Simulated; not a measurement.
# Ti(0001) / 3 layers Al(111) / Ti(0001): resistance against film thickness

Aim: what a thin film of another metal adds to the resistance, first Ti(0001) / 3 layers Al(111) / Ti(0001).

Calculated with an electronic-structure code; plane-wave DFT, PBEsol, PAW files; ballistic transport by layer matching (Landauer), zero bias; PAW set soft_1.

Most raw output is cut from this account.

## 1. Set-up

The cell holds 11 atoms: 8 Ti and 3 Al. Its edges and angles: a = 2.950 Å, b = 2.950 Å, c = 25.345 Å, α = 90.0°, β = 90.0°, γ = 120.0°. It derives from Ti and Al. Regions: lead, 8 atoms (8 Ti); films, 3 atoms (3 Al). The structure is stacked along c, and the current runs across the ab planes.

## 2. With 3 layers

The film is laid into the lead at the lead's in-plane lattice, and the cell closes on the lead's own image. The mesh across the current, 28×28, is finer than the density's, because channels open and close sharply across the zone. Energies from -1 to 1 eV in steps of 0.036 eV cover the slope of the Fermi function at 300 K, so the program can form a conductance.

Input file input.yaml:

```yaml
crystal:
  lattice:
    - [2.95, 0.0, 0.0]
    - [-1.475, 2.5547749412, 0.0]
    - [0.0, 0.0, 25.3448285943]
  atoms:
    - { symbol: Ti, position: [0.3333333333, 0.6666666667, 0.0462224471] }
    - { symbol: Ti, position: [0.6666666667, 0.3333333333, 0.1386673414] }
    - { symbol: Ti, position: [0.3333333333, 0.6666666667, 0.2311122357] }
    - { symbol: Ti, position: [0.6666666667, 0.3333333333, 0.32355713] }
    - { symbol: Al, position: [0.0, 0.0, 0.4131863848] }
    - { symbol: Al, position: [0.3333333333, 0.6666666667, 0.5] }
    - { symbol: Al, position: [0.6666666667, 0.3333333333, 0.5868136152] }
    - { symbol: Ti, position: [0.3333333333, 0.6666666667, 0.67644287] }
    - { symbol: Ti, position: [0.6666666667, 0.3333333333, 0.7688877643] }
    - { symbol: Ti, position: [0.3333333333, 0.6666666667, 0.8613326586] }
    - { symbol: Ti, position: [0.6666666667, 0.3333333333, 0.9537775529] }
kpoints:
  mp_grid: { grid: [15, 15, 1] }
hamiltonian:
  xc: pbesol
  pseudopotentials: { kind: paw, paw: { folder: soft_1 }, xc_functional: pbe }
scf:
  occupations: { method: fermi_dirac, width: 0.1 }
output:
  transmission: { leads: [[0, 2]], kmesh: [28, 28], e_range: [-1.0, 1.0], de: 0.036 }
  write_potential: true
  write_density: true
  volumetric_format: npy
  elf: true
```

The run is started by

```sh
dft run input.yaml --threads 4 --pin off --max-ram 8192MiB --backend cpu --events-out ev --progress --plain --runs-dir out
```

The job ended after 3.9 min (4 threads of Intel Xeon Platinum 8175M at 2.50GHz (Skylake/Cascade Lake), shared host; peak memory 0.77 GiB).

Numbers from this step:

```yaml
free_energy: -21365.3584 eV
energy_at_zero_smearing: -21365.1676 eV
fermi_energy: 11.50 eV
cell_area: 7.537 Å²
step_of_the_lead_s_potential: 36.1 meV
ballistic_conductance_of_the_lead: 6.63e14 S/m²
estimated_errors_of_the_lead_s_conductance: 0, 7.6, 3.9 % (band edges, k-mesh, distance from neutral)
lead_conductance_per_cell: 0.6446 G₀
conductance_of_the_junction: 2.22e14 S/m²
junction_conductance_per_cell: 0.2164 G₀
estimated_errors_of_the_junction_s_conductance: 0.8, 0.3, 8.6, 27.4, 6.5 % (energy step, band edges, k-mesh, leads' steps, distance from neutral)
area_resistance_that_the_stack_adds_contact_term_taken_off_spin_by_spin: 2.987 fΩ m²
```

Per spin. The transmission, zone mean by energy, zero at the Fermi level:

```csv
energy (eV),"transmission, zone mean"
-1.000,0.289
-0.928,0.302
-0.856,0.340
-0.784,0.411
-0.712,0.439
-0.676,0.440
-0.604,0.362
-0.532,0.315
-0.460,0.217
-0.388,0.126
-0.316,0.0420
-0.244,0.0840
-0.172,0.126
-0.100,0.172
-0.028,0.199
0.008,0.227
0.080,0.238
0.152,0.284
0.224,0.315
0.296,0.301
0.368,0.365
0.440,0.378
0.512,0.383
0.584,0.373
0.656,0.377
0.692,0.370
0.764,0.359
0.836,0.289
0.908,0.221
0.980,0.214
```

Per spin. Open channels, zone mean, lead against energy, zero at the Fermi level:

```
energy (eV)  open channels, zone mean, lead
     -1.000                            1.04
     -0.892                            1.30
     -0.820                            1.43
     -0.712                            1.55
     -0.640                            1.46
     -0.532                            1.26
     -0.424                            0.75
     -0.352                           0.482
     -0.244                           0.497
     -0.136                           0.566
     -0.064                           0.612
      0.008                           0.653
      0.044                           0.622
      0.116                           0.767
      0.224                           0.921
      0.332                            1.13
      0.404                            1.20
      0.512                            1.27
      0.620                            1.28
      0.692                            1.26
      0.800                            1.30
      0.872                            1.17
      0.980                            1.11
```

Transmission over k1 and k2. At 0.0080 eV from the Fermi level.

Ten even steps from '_' (0.00) to '@' (1.48), each cell a mean:
```
______________****____________________**@@##**@@##..____
______________________________________==##**++**##++::__
______________________________________**##****==******==
++____________________________________++@@**++--==++**@@
@@::____________________________________@@%%++++**++++##
@@%%____________________________________==@@%%%%##**##%%
##::______________________________________::::####++++##
________________..______________..______________________
________________..________________..____________________
____________________________________..__________________
__________________..____________________________________
________________________________________________________
________________________________________..______________
________________________..______________..______________
++**====**++__________________________..________________
@@@@##**##%%%%%%::______________..__..________________%%
@@##++++****++%%@@____________________________________==
##@@**++====++**@@==____________________________________
__**##****==****%%**____________________________________
____--++****++**##==____________________________________
______::##%%**##@@**____________________====____________
________..**@@@@@@**__________________==@@@@##==________
```
Columns: k1 (b1) from -0.5 to 0.464; rows upwards: k2 (b2) from -0.5 to 0.464.

Open channels over k1 and k2. At 0.0080 eV from the Fermi level.

Values, 12 rows by 16 columns, each cell a mean:
```
0.00 0.00 0.00 0.00 0.86 0.12 0.00 0.00 0.00 0.00 0.29 2.00 2.00 2.00 1.27 0.12
0.33 0.00 0.00 0.00 0.00 0.00 0.00 0.00 0.00 0.00 0.29 2.00 2.00 2.00 2.00 1.67
1.51 0.12 0.00 0.00 0.00 0.00 0.00 0.00 0.00 0.00 0.04 1.27 2.00 2.00 2.00 2.00
1.35 0.12 0.00 0.00 0.12 1.02 1.53 1.08 0.63 0.18 0.00 0.00 0.86 1.59 1.71 1.71
0.00 0.00 0.00 0.00 0.86 1.35 1.92 2.00 1.71 1.47 0.65 0.00 0.00 0.00 0.00 0.00
0.00 0.00 0.00 0.00 0.12 1.31 1.88 2.00 2.00 1.96 1.31 0.37 0.00 0.00 0.00 0.00
0.00 0.00 0.00 0.00 0.00 0.37 1.53 1.94 2.00 2.00 1.86 1.08 0.00 0.00 0.00 0.00
0.57 0.57 0.57 0.24 0.00 0.00 0.49 1.06 1.63 1.71 1.41 1.37 0.00 0.00 0.00 0.00
2.00 2.00 2.00 1.84 1.35 0.12 0.00 0.00 0.22 0.88 0.90 0.12 0.00 0.00 0.00 0.98
1.84 2.00 2.00 2.00 2.00 0.94 0.00 0.00 0.00 0.00 0.00 0.00 0.00 0.00 0.00 0.00
0.24 1.47 2.00 2.00 2.00 1.43 0.00 0.00 0.00 0.00 0.00 0.00 0.00 0.00 0.00 0.00
0.00 0.08 1.02 2.00 2.00 1.43 0.00 0.00 0.00 0.00 0.12 1.35 1.35 0.61 0.00 0.00
```
Columns: k1 (b1) from -0.5 to 0.464; rows upwards: k2 (b2) from -0.5 to 0.464.

ELF in the ca plane at fractional y = 0.333, with atoms of Ti and Al within 0.2 Å of it. It is the smooth field of the valence electrons, not physical close to the nuclei.

Ten even steps from '0' (0.09) to '9' (0.81), each cell a mean:
```
12320365113211231046411577654456677752368621
66513888514666761488850367642234678720049975
88625878714888861687870366532124678713239987
55512788414555651378840367643234678720049864
11220253113111132035301577655556677753477521
10132101232011013211125776567776666666665201
20045322441022004432246765578876555556664102
10132000132011013100014676667776666666775201
```
Columns run along c (16.0 Å, from fractional 0.05 to 0.68 of the cell), rows up along a (3.0 Å). Atoms in or near the plane, at fractional coordinates: Ti at (0.14, 0.67), Ti at (0.32, 0.67), Al at (0.59, 0.67).

Valence density in the ca plane at fractional y = 0.333, with atoms of Ti and Al within 0.2 Å of it. It is the smooth field of the valence electrons, not physical close to the nuclei.

Ten steps, logarithmic in the rise over the least value, from '0' (0 e/Å³) to '9' (11 e/Å³), each cell a mean:
```
21112565311122111256531111111111111111111112
11124898621111112589852111110011111110012111
11125899631111112599962111110001111110012211
11124788521111112478852111111111111110012111
21112455311122111245421111111111111111111112
32111122111233211122211111111111111111111123
42111111111233211111111111111111111111111123
32111222111233211122211111111111111111111123
```
Columns run along c (16.0 Å, from fractional 0.05 to 0.68 of the cell), rows up along a (3.0 Å). Atoms in or near the plane, at fractional coordinates: Ti at (0.14, 0.67), Ti at (0.32, 0.67), Al at (0.59, 0.67).

Electrostatic potential energy in the ca plane at fractional y = 0.333, with atoms of Ti and Al within 0.2 Å of it. With pseudopotentials it is smooth inside the atoms' cores, unlike the true potential.

Values in eV, 5 rows by 16 columns, each cell a mean:
```
 10   2 -21   6  10  11  -8 -16  10  10  12  10  10  -1   2  11
 13  -6 -30   0  13  12 -19 -26   9  13  13  13   9   7   3  13
 10   2 -21   6  10  11  -8 -16  10  10  12  10  10  -1   2  11
  2  11   7  11  -1   7  10   9  10   2   9   1   9   9  11   4
  2  11   7  11  -1   7  10   9  10   1   9   1   9   9  11   4
```
Columns run along c (16.0 Å, from fractional 0.05 to 0.68 of the cell; values clipped at the 3rd and 97th percentile), rows up along a (3.0 Å). Atoms in or near the plane, at fractional coordinates: Ti at (0.14, 0.67), Ti at (0.32, 0.67), Al at (0.59, 0.67).

The lead's potential steps by 36 meV from period to period, which the log calls too much for a lead. The program estimates the junction's conductance to 8.6 % from the k-mesh, 6.5 % from the leads' distance from neutral and 27 % from their steps; more lead layers would test the latter.

By hand: 1/G − 1/G_lead = 1/0.2225 − 1/0.6626 = 2.99 fΩ m² with G in 10¹⁵ S/m².

## 3. With 5 layers, film layers 5

The stack now holds 5 film layers; the k-mesh follows the cell, and the energies span -0.27 to 0.27 eV.

System of this step: Ti(0001) / 5 layers Al(111) / Ti(0001). The cell holds 13 atoms: 8 Ti and 5 Al. Cell: a = 2.950 Å, b = 2.950 Å, c = 29.794 Å, α = 87.2°, β = 92.8°, γ = 120.0°. It derives from Ti and Al. Regions: lead, 8 atoms (8 Ti); films, 5 atoms (5 Al). The structure is stacked along c, and the current runs across the ab planes.

Input file input.yaml:

```yaml
crystal:
  lattice:
    - [2.95, 0.0, 0.0]
    - [-1.475, 2.5547749412, 0.0]
    - [-1.475, 0.8515916471, 29.7453809905]
  atoms:
    - { symbol: Ti, position: [0.346461422, 0.653538578, 0.0393842661] }
    - { symbol: Ti, position: [0.7060509328, 0.2939490672, 0.1181527983] }
    - { symbol: Ti, position: [0.3989737768, 0.6010262232, 0.1969213305] }
    - { symbol: Ti, position: [0.7585632876, 0.2414367124, 0.2756898627] }
    - { symbol: Al, position: [0.117353101, 0.882646899, 0.352059303] }
    - { symbol: Al, position: [0.4753432172, 0.5246567828, 0.4260296515] }
    - { symbol: Al, position: [0.8333333333, 0.1666666667, 0.5] }
    - { symbol: Al, position: [0.1913234495, 0.8086765505, 0.5739703485] }
    - { symbol: Al, position: [0.5493135657, 0.4506864343, 0.647940697] }
    - { symbol: Ti, position: [0.2414367124, 0.7585632876, 0.7243101373] }
    - { symbol: Ti, position: [0.6010262232, 0.3989737768, 0.8030786695] }
    - { symbol: Ti, position: [0.2939490672, 0.7060509328, 0.8818472017] }
    - { symbol: Ti, position: [0.653538578, 0.346461422, 0.9606157339] }
kpoints:
  mp_grid: { grid: [15, 15, 1] }
hamiltonian:
  xc: pbesol
  pseudopotentials: { kind: paw, paw: { folder: soft_1 }, xc_functional: pbe }
scf:
  occupations: { method: fermi_dirac, width: 0.1 }
output:
  transmission:
    leads: [[0, 2]]
    kmesh: [28, 28]
    e_range: [-0.27, 0.27]
    de: 0.036
  write_potential: true
  write_density: true
  volumetric_format: npy
```

The job ended after 4.2 min (4 threads; peak memory 1.1 GiB; 13 min of CPU time).

This step gave:

- free energy: -22414.3466 eV
- energy at zero smearing: -22414.1368 eV
- Fermi energy: 10.95 eV
- step of the lead's potential: 40.2 meV
- ballistic conductance of the lead: 6.62e14 S/m²
- lead conductance per cell: 0.6441 G₀
- conductance of the junction: 2.48e14 S/m²
- junction conductance per cell: 0.2411 G₀
- estimated errors of the junction's conductance: 0.2, 0.1, 12.1, 47, 2.9 % (energy step, band edges, k-mesh, leads' steps, distance from neutral)
- area resistance that the stack adds (contact term taken off, spin by spin): 2.525 fΩ m²

Per spin. The transmission, zone mean by energy, zero at the Fermi level:

| energy (eV) | transmission, zone mean |
| --- | --- |
| -0.270 | 0.146 |
| -0.234 | 0.145 |
| -0.198 | 0.190 |
| -0.162 | 0.210 |
| -0.126 | 0.233 |
| -0.090 | 0.244 |
| -0.054 | 0.253 |
| -0.018 | 0.239 |
| 0.018 | 0.242 |
| 0.054 | 0.226 |
| 0.090 | 0.213 |
| 0.126 | 0.243 |
| 0.162 | 0.267 |
| 0.198 | 0.297 |
| 0.234 | 0.315 |
| 0.270 | 0.316 |

The conductance of the junction is 2.5e14 S/m², 11 % over the 2.2e14 S/m² of the last finished run, within the error estimates, leads' steps apart, of 8.6 and 12 %. The estimate from the leads' steps, 47 %, is larger still.

## 4. With 6 layers, film layers 6

The stack now holds 6 film layers; the k-mesh follows the cell, and the energies span -0.27 to 0.27 eV.

System of this step: Ti(0001) / 6 layers Al(111) / Ti(0001). The cell holds 14 atoms: 8 Ti and 6 Al. Cell: a = 2.950 Å, b = 2.950 Å, c = 31.946 Å, α = 90.0°, β = 90.0°, γ = 120.0°. It derives from Ti and Al. Regions: lead, 8 atoms (8 Ti); films, 6 atoms (6 Al). The structure is stacked along c, and the current runs across the ab planes.

input.yaml, the sections that differ from step 3:

```yaml
crystal:
  lattice:
    - [2.95, 0.0, 0.0]
    - [-1.475, 2.5547749412, 0.0]
    - [0.0, 0.0, 31.9456571886]
  atoms:
    - { symbol: Ti, position: [0.3333333333, 0.6666666667, 0.0366716513] }
    - { symbol: Ti, position: [0.6666666667, 0.3333333333, 0.1100149538] }
    - { symbol: Ti, position: [0.3333333333, 0.6666666667, 0.1833582563] }
    - { symbol: Ti, position: [0.6666666667, 0.3333333333, 0.2567015589] }
    - { symbol: Al, position: [0.0, 0.0, 0.3278110085] }
    - { symbol: Al, position: [0.3333333333, 0.6666666667, 0.3966866051] }
    - { symbol: Al, position: [0.6666666667, 0.3333333333, 0.4655622017] }
    - { symbol: Al, position: [0.0, 0.0, 0.5344377983] }
    - { symbol: Al, position: [0.3333333333, 0.6666666667, 0.6033133949] }
    - { symbol: Al, position: [0.6666666667, 0.3333333333, 0.6721889915] }
    - { symbol: Ti, position: [0.3333333333, 0.6666666667, 0.7432984411] }
    - { symbol: Ti, position: [0.6666666667, 0.3333333333, 0.8166417437] }
    - { symbol: Ti, position: [0.3333333333, 0.6666666667, 0.8899850462] }
    - { symbol: Ti, position: [0.6666666667, 0.3333333333, 0.9633283487] }
# kpoints, hamiltonian, scf, output: as in step 3
```

Wall time 1.8 min (4 threads); peak memory 0.89 GiB.

Numbers from this step:

```yaml
free_energy: -22938.8855 eV
energy_at_zero_smearing: -22938.6686 eV
fermi_energy: 10.74 eV
step_of_the_lead_s_potential: 32 meV
ballistic_conductance_of_the_lead: 6.65e14 S/m²
estimated_errors_of_the_lead_s_conductance: 0, 7.5, 3.7 % (band edges, k-mesh, distance from neutral)
lead_conductance_per_cell: 0.6471 G₀
conductance_of_the_junction: 1.71e14 S/m²
junction_conductance_per_cell: 0.1663 G₀
estimated_errors_of_the_junction_s_conductance: 1.2, 0.9, 15.3, 39.3, 4.7 % (energy step, band edges, k-mesh, leads' steps, distance from neutral)
area_resistance_that_the_stack_adds_contact_term_taken_off_spin_by_spin: 4.348 fΩ m²
```

Per spin. Table of transmission, zone mean by energy, zero at the Fermi level:

| energy (eV) | transmission, zone mean |
| --- | --- |
| -0.270 | 0.152 |
| -0.234 | 0.140 |
| -0.198 | 0.130 |
| -0.162 | 0.122 |
| -0.126 | 0.130 |
| -0.090 | 0.149 |
| -0.054 | 0.157 |
| -0.018 | 0.159 |
| 0.018 | 0.171 |
| 0.054 | 0.180 |
| 0.090 | 0.180 |
| 0.126 | 0.204 |
| 0.162 | 0.234 |
| 0.198 | 0.281 |
| 0.234 | 0.304 |
| 0.270 | 0.367 |

The conductance of the junction is 1.7e14 S/m², 31 % under the 2.5e14 S/m² of the last finished run. The estimate from the leads' steps, 39 %, is larger still.

## 5. With 8 layers, film layers 8

The stack now holds 8 film layers; the k-mesh follows the cell, and the energies span -0.27 to 0.27 eV.

System of this step: Ti(0001) / 8 layers Al(111) / Ti(0001). The cell holds 16 atoms: 8 Ti and 8 Al. Cell: a = 2.950 Å, b = 2.950 Å, c = 36.386 Å, α = 87.7°, β = 92.3°, γ = 120.0°. It derives from Ti and Al. Regions: lead, 8 atoms (8 Ti); films, 8 atoms (8 Al). The structure is stacked along c, and the current runs across the ab planes.

input.yaml, the sections that differ from step 4:

```yaml
crystal:
  lattice:
    - [2.95, 0.0, 0.0]
    - [-1.475, 2.5547749412, 0.0]
    - [-1.475, 0.8515916471, 36.3462095848]
  atoms:
    - { symbol: Ti, position: [0.3440772322, 0.6559227678, 0.0322316966] }
    - { symbol: Ti, position: [0.6988983633, 0.3011016367, 0.0966950898] }
    - { symbol: Ti, position: [0.3870528277, 0.6129471723, 0.161158483] }
    - { symbol: Ti, position: [0.7418739587, 0.2581260413, 0.2256218762] }
    - { symbol: Al, position: [0.0960406254, 0.9039593746, 0.2881218762] }
    - { symbol: Al, position: [0.4495528277, 0.5504471723, 0.348658483] }
    - { symbol: Al, position: [0.8030650299, 0.1969349701, 0.4091950898] }
    - { symbol: Al, position: [0.1565772322, 0.8434227678, 0.4697316966] }
    - { symbol: Al, position: [0.5100894345, 0.4899105655, 0.5302683034] }
    - { symbol: Al, position: [0.8636016367, 0.1363983633, 0.5908049102] }
    - { symbol: Al, position: [0.217113839, 0.782886161, 0.651341517] }
    - { symbol: Al, position: [0.5706260413, 0.4293739587, 0.7118781238] }
    - { symbol: Ti, position: [0.2581260413, 0.7418739587, 0.7743781238] }
    - { symbol: Ti, position: [0.6129471723, 0.3870528277, 0.838841517] }
    - { symbol: Ti, position: [0.3011016367, 0.6988983633, 0.9033049102] }
    - { symbol: Ti, position: [0.6559227678, 0.3440772322, 0.9677683034] }
# kpoints, hamiltonian, scf, output: as in step 4
```

Run time: 5.6 min. Hardware: 4 threads; peak memory 1.3 GiB.

Numbers from this step:

```
free energy                                                                : -23987.9729 eV
energy at zero smearing                                                    : -23987.7430 eV
Fermi energy                                                               : 10.39 eV
step of the lead's potential                                               : 28.8 meV
ballistic conductance of the lead                                          : 6.63e14 S/m²
estimated errors of the lead's conductance                                 : 0, 7.6, 3.9 % (band edges, k-mesh, distance from neutral)
lead conductance per cell                                                  : 0.6453 G₀
conductance of the junction                                                : 1.70e14 S/m²
junction conductance per cell                                              : 0.1656 G₀
estimated errors of the junction's conductance                             : 0.3, 1.3, 12.2, 30.9, 9.1 % (energy step, band edges, k-mesh, leads' steps, distance from neutral)
area resistance that the stack adds (contact term taken off, spin by spin) : 4.370 fΩ m²
```

Per spin. Transmission, zone mean against energy, zero at the Fermi level:

```
energy (eV)  transmission, zone mean
     -0.270                   0.0620
     -0.234                   0.0749
     -0.198                   0.0808
     -0.162                   0.0861
     -0.126                    0.104
     -0.090                    0.127
     -0.054                    0.145
     -0.018                    0.155
      0.018                    0.174
      0.054                    0.187
      0.090                    0.180
      0.126                    0.214
      0.162                    0.254
      0.198                    0.299
      0.234                    0.297
      0.270                    0.318
```

The conductance of the junction is 1.7e14 S/m², 0.43 % under the 1.7e14 S/m² of the last finished run, within the error estimates, leads' steps apart, of 15 and 12 %. The estimate from the leads' steps, 31 %, is larger still.

[end of part 1 of 2]

[Logs are printed without paths, hosts, clocks, repeated set-up lines and the standing remarks that a program may print on its own settings, such as how far it seeks lower states.]

[Hosts, paths, dates, database ids (printed as entryN), source tags and the programs' standing remarks are cut or masked in the printed files.]
